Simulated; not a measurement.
# (SiC)1(AlN)2 [001] superlattice, started as zinc blende: phonon inputs changed, part 2 of 2

Wanted: the effect of changed and faulty phonon settings on (SiC)1(AlN)2 [001] superlattice, started as zinc blende.

DFT LDA, scalar-relativistic, plane waves, PAW.

So far: The starting structure; Modes at Γ.

The structure was built from a prototype and need not be the compound's stable phase.

## Step 2: Modes at Γ (continued)

Without the LO-TO term. Patterns of degenerate modes are one choice out of their space. Modes at Γ, with each element's share of the kinetic energy:

```csv
mode,frequency (cm⁻¹),symmetry,Al %,C %,N %,Si %
1,0.0,acoustic,44,10,23,23
2,0.0,acoustic,44,10,23,23
3,0.0,acoustic,44,10,23,23
4,277.3,B1,55,5,18,22
5,281.8,B2,42,2,18,39
6,316.1,B2,61,11,7,21
7,318.0,B1,55,11,7,27
8,451.3,A1,44,12,12,32
9,473.2,A1,61,1,26,13
10,547.6,B2,3,1,80,17
11,599.4,B1,26,0,74,0
12,668.7,B1,21,1,77,2
13,678.3,A1,27,6,61,6
14,719.1,B2,23,51,26,0
15,731.1,B2,28,26,46,0
16,794.6,A1,16,3,69,12
17,871.8,A1,8,69,8,15
18,892.6,B1,0,73,0,26
```

Displacements in mode 4 (277.3 cm⁻¹), the largest set to 1:
```
Al1  1.00  1.00  0.00
Al2 -0.29 -0.29  0.00
C3  -0.49 -0.49  0.00
N4   0.74  0.74  0.00
N5  -0.39 -0.39  0.00
Si6 -0.65 -0.65  0.00
```

Displacements in mode 12 (668.7 cm⁻¹), the largest set to 1:
```
Al1  0.00  0.00  0.00
Al2 -0.38 -0.38  0.00
C3  -0.10 -0.10  0.00
N4   0.00  0.00  0.00
N5   1.00  1.00  0.00
Si6 -0.10 -0.10  0.00
```

Before it was imposed, the acoustic sum rule was missed by 2.0e-4 eV/Å² and the charge sum rule by 0.0025 e. Small misses are needed for a sound result but don't prove that mesh and cutoff are converged. The lowest optical mode is real, 277 cm⁻¹.

The log warns of the k mesh: “the force constants stand on the 8×8×8 k-mesh, whose period is 13.23 times the interband length at k = (0.0000, 0.0000, -0.5000), direct gap 1.518 eV, under 14: take them and everything formed from them as unconverged”.

## Step 3: Test: a supercell key

The change under test: a supercell key. Against the base run the input also has no field response, no Raman tensors and a cap on SCF iterations.

input.yaml reads:

```yaml
crystal:
  lattice:
    - [2.1711840807, 2.1711840807, 0.0]
    - [-2.1730431919, 2.1730431919, 0.0]
    - [2.1721136363, -0.0009295556, 6.5071300184]
  atoms:
    - { symbol: Al, position: [0.3335886402, 0.6664113598, 0.3328227195] }
    - { symbol: Al, position: [0.6664064619, 0.3335935381, 0.6671870761] }
    - { symbol: C, position: [0.425172233, 0.074827767, 0.149655534] }
    - { symbol: "N", position: [0.7459569897, 0.7540430103, 0.5080860206] }
    - { symbol: "N", position: [0.0803050186, 0.4196949814, 0.8393899628] }
    - { symbol: Si, position: [-0.0014293435, 0.0014293435, 0.002858687] }
kpoints:
  mp_grid: { grid: [8, 8, 8] }
hamiltonian:
  xc: lda
scf:
  occupations: { method: fixed }
  max_iter: 90
output:
  eigenvalues: true
phonons:
  method: dfpt
  supercell: [2, 2, 2]
```

Command:

```console
dft run input.yaml --threads 8 --pin off --max-ram 14336MiB --backend cpu --events-out ev --progress --plain --runs-dir out
```

Numbers of over 12 decimals in the logs are rounded to 6 here.

Output:

```text
Error: invalid value for `phonons.supercell`: set with method: dfpt — a finite-displacement knob: the key is read under method: fd alone, which displaces atoms in that supercell; dfpt displaces nothing. How far the force constants reach is set under fd by supercell's repeats or qmesh's divisions, and under dfpt by the divisions of qmesh, the mesh of wave vectors that it solves, the costly one; without qmesh dfpt forms no density of states and no thermodynamic sums. Remove supercell
```

It took 0.02 s on 8 threads of Intel Xeon 6975P-C (Granite Rapids), shared host; peak memory 0.043 GiB.

The input was rejected at the start.

The program's message: “Error: invalid value for `phonons.supercell`: set with method: dfpt — a finite-displacement knob: the key is read under method: fd alone, which displaces atoms in that supercell; dfpt displaces nothin …”

The fault put into the input: a supercell asked of linear response.

## Step 4: Outcome

| Quantity | Value |
| --- | --- |
| highest optical mode at the zone centre (no LO-TO term), base | 893 cm⁻¹ |
| lowest optical zone-centre mode, base | 277 cm⁻¹ |

In words: With a supercell key the run was refused at the start: a supercell asked of linear response. With the field response the log warns that the k mesh is coarse for the force constants too, so the frequencies may not be converged. The starting cell was built on a prototype and not taken from a measurement, so the phase need not exist. These are harmonic frequencies at zero temperature: anharmonic shifts, linewidths and thermal expansion are left out.

[Logs are printed without paths, hosts, clocks, repeated set-up lines and the standing remarks that a program may print on its own settings, such as how far it seeks lower states.]

[Hosts, paths, dates, database ids (printed as entryN), source tags and the programs' standing remarks are cut or masked in the printed files.]
